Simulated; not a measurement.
# Simulated STM of Pd(110)-(3x1)-Li, hollow site, part 2 of 2

What would an STM show on Pd(110)-(3x1)-Li, hollow site at several biases?

Plane-wave DFT, PBEsol, built-in PAW (the session's first sound run).

So far, work function, upper face (eV): step 2 (relaxing the slab) 3.60.

## Step 3: Images and spectra (continued)

Band density in the cb plane at fractional x = 0.500, with atoms of Pd and Li within 0.2 Å of it.

Ten steps, logarithmic in the rise over the least value, from '0' (0.0 Å⁻³) to '9' (1.9 Å⁻³), each cell a mean:
```
00001112333310123432111110000000000000000000
00001124677631257775321100000000000000000000
00001136899852379997421100000000000000000000
00001136999952479997521000000000000000000000
00001135899852368997421000000000000000000000
00001123566531246764211000000000000000000000
00001111233210123332111000000000000000000000
00001111233210122322111000000000000000000000
00001123566521245664211000000000000000000000
00001135899741368986421000000000000000000000
00001136999952479997521000000000000000000000
00001136999852379997421100000000000000000000
00001124677631257775321100000000000000000000
00001112344320124442111110000000000000000000
00001111222210012221111110000000000000000000
00001112455421134543111110000000000000000000
00001125788741257875321100000000000000000000
00001136999852379997421110000000000000000000
00001136999952379997421110000000000000000000
00001125788741368885321100000000000000000000
00001113455421135553211110000000000000000000
00001111222210012221111110000000000000000000
```
Columns run along c (16.0 Å, from fractional 0.27 to 0.95 of the cell), rows up along b (8.3 Å). Atoms in or near the plane, at fractional coordinates: Pd at (0.41, 0.17), Pd at (0.41, 0.50), Pd at (0.41, 0.83), Pd at (0.53, 0.17), Pd at (0.53, 0.50), Pd at (0.53, 0.83), Li at (0.64, 0.17).

By hand: a state at energy E under a flat barrier decays with κ = 0.512 √(barrier in eV) Å⁻¹. For the window at +0.2 V the mean barrier is 3.57 − (+0.10) = 3.47 eV, so κ = 0.95 Å⁻¹ for states at the zone centre; the fit gives 0.94 Å⁻¹. The two agree.

Over the biases and setpoints the corrugation runs from 0.77 to 1.1 Å.

## Step 4: A changed input

A run with a changed input: it repeats the earlier run that gave the images with kpoints.mp_grid.grid from [16, 8, 1] to [4, 2, 1]; its output block differs too.

Input file input.yaml:

```yaml
crystal:
  lattice:
    - [3.89, 0.0, 0.0]
    - [0.0, 8.2519361364, 0.0]
    - [0.0, 0.0, 23.8201988287]
  atoms:
    - { symbol: Pd, position: [0.0, 1.7e-09, 0.3568400105] }
    - { symbol: Pd, position: [0.0, 0.3333333317, 0.3568400105] }
    - { symbol: Pd, position: [0.0, 0.6666666667, 0.3568400105] }
    - { symbol: Pd, position: [0.5, 0.1666666667, 0.4145776767] }
    - { symbol: Pd, position: [0.5, 0.5000000017, 0.4145776767] }
    - { symbol: Pd, position: [0.5, 0.8333333317, 0.4145776767] }
    - { symbol: Pd, position: [0.0, -0.0004056353, 0.4706194259] }
    - { symbol: Pd, position: [0.0, 0.3337389687, 0.4706194259] }
    - { symbol: Pd, position: [0.0, 0.6666666667, 0.4706068143] }
    - { symbol: Pd, position: [0.5, 0.1666666667, 0.5302228861] }
    - { symbol: Pd, position: [0.5, 0.5004922764, 0.5313362969] }
    - { symbol: Pd, position: [0.5, 0.832841057, 0.5313362969] }
    - { symbol: Pd, position: [0.0, -5.90603e-05, 0.5834172955] }
    - { symbol: Pd, position: [0.0, 0.3333923937, 0.5834172955] }
    - { symbol: Pd, position: [0.0, 0.6666666667, 0.5828182115] }
    - { symbol: Li, position: [0.5, 0.1666666667, 0.6364486573] }
kpoints:
  mp_grid: { grid: [4, 2, 1] }
hamiltonian:
  xc: pbesol
scf:
  occupations: { method: fermi_dirac, width: 0.05 }
  convergence: { dr2_threshold: 1.0e-09 }
  n_extra_bands: 31
efield:
  axis: 3
  dipole_correction: true
  ramp_position: 0.97
  ramp_width: 0.06
output:
  band_densities: [{ e_range: [-0.7, 0] }, { e_range: [0, 0.7] }]
  write_potential: true
  write_density: true
  volumetric_format: npy
```

The run is started by

```
$ dft run input.yaml --threads 4 --pin off --max-ram 6144MiB --backend cpu --events-out ev --progress --plain --runs-dir out
```

Elapsed: 38 s, on 4 threads of Arm Neoverse V1, shared host; peak memory 2.3 GiB.

```
                                      quantity  this run  earlier run  difference
                work function, upper face (eV)     3.578        3.574      0.0044
                work function, lower face (eV)     4.803        4.798      0.0049
                 dipole along the normal (e·Å)    0.2173       0.2172      9.5e-5
                decay constant at -0.7 V (Å⁻¹)     1.111        1.094       0.017
corrugation at -0.7 V, setpoint from 3.5 Å (Å)    0.9152       0.9136      0.0015
                decay constant at +0.7 V (Å⁻¹)    0.9470       0.9482     -0.0013
corrugation at +0.7 V, setpoint from 3.5 Å (Å)    0.7281       0.9337       -0.21
```

What moves beyond 0.01 in its unit (for the dipole 0.5 % and 5e-5 e·Å, for corrugations under 0.1 Å a tenth of their size): corrugation at +0.7 V, setpoint from 3.5 Å (-0.206 Å) and decay constant at -0.7 V (+0.0168 Å⁻¹).

The change shows in the results, which are not taken further.

## Step 5: The same run with other settings

An input spoilt on purpose, to show how the run answers: it repeats the earlier run that gave the images with efield.axis from 3 to 0, and scf.max_iter set to 100; its output block differs too.

Edit input.yaml of step 4 so:

```diff
@@ -23,3 +23,3 @@
 kpoints:
-  mp_grid: { grid: [4, 2, 1] }
+  mp_grid: { grid: [16, 8, 1] }
 hamiltonian:
@@ -30,4 +30,5 @@
   n_extra_bands: 31
+  max_iter: 100
 efield:
-  axis: 3
+  axis: 0
   dipole_correction: true
```

Wall time 0.03 s (4 threads); peak memory 0.031 GiB.

The input was rejected at the start.

The program's message: “Error: invalid value for `efield.axis`: must be in [1, 3]; got 0”

The fault put into the input: an axis of 0, outside the range 1 to 3.

## Step 6: What came out

```json
{"work function": "3.57 eV", "filled states, sample bias -0.2 V, setpoint the mean density at 3.5 Å": "corrugation 1.1 Å, highest 1.4 Å off the nearest upper atom (Pd)", "filled states, sample bias -0.7 V, setpoint the mean density at 3.5 Å": "corrugation 0.91 Å, highest 1.4 Å off the nearest upper atom (Pd)", "filled states, sample bias -1.5 V, setpoint the mean density at 3.5 Å": "corrugation 0.77 Å, highest 1.4 Å off the nearest upper atom (Pd)", "empty states, sample bias +0.2 V, setpoint the mean density at 3.5 Å": "corrugation 0.84 Å, highest 1.4 Å off the nearest upper atom (Pd)", "empty states, sample bias +0.7 V, setpoint the mean density at 3.5 Å": "corrugation 0.93 Å, highest 1.4 Å off the nearest upper atom (Pd)", "empty states, sample bias +1.5 V, setpoint the mean density at 3.5 Å": "corrugation 0.85 Å, highest 1.4 Å off the nearest upper atom (Pd)"}
```

In words: The bright spots lie over a site between the upper atoms in the filled states and over a site between the upper atoms in the empty states, with corrugations from 0.77 to 1.1 Å. Between 3 and 5 Å the density falls as exp(−2κz) with κ from 0.94 to 1.11 Å⁻¹, so the current drops by a factor of 6.5 to 9.3 per ångström. The Tersoff-Hamann model takes an s-wave tip and leaves out forces between tip and sample. The in-plane cell was held at the value typed in, not relaxed. Spin-orbit coupling is left out, which matters for the bands of elements this heavy.

[Logs are printed without paths, hosts, clocks, repeated set-up lines and the standing remarks that a program may print on its own settings, such as how far it seeks lower states.]

[Hosts, paths, dates, database ids (printed as entryN), source tags and the programs' standing remarks are cut or masked in the printed files.]
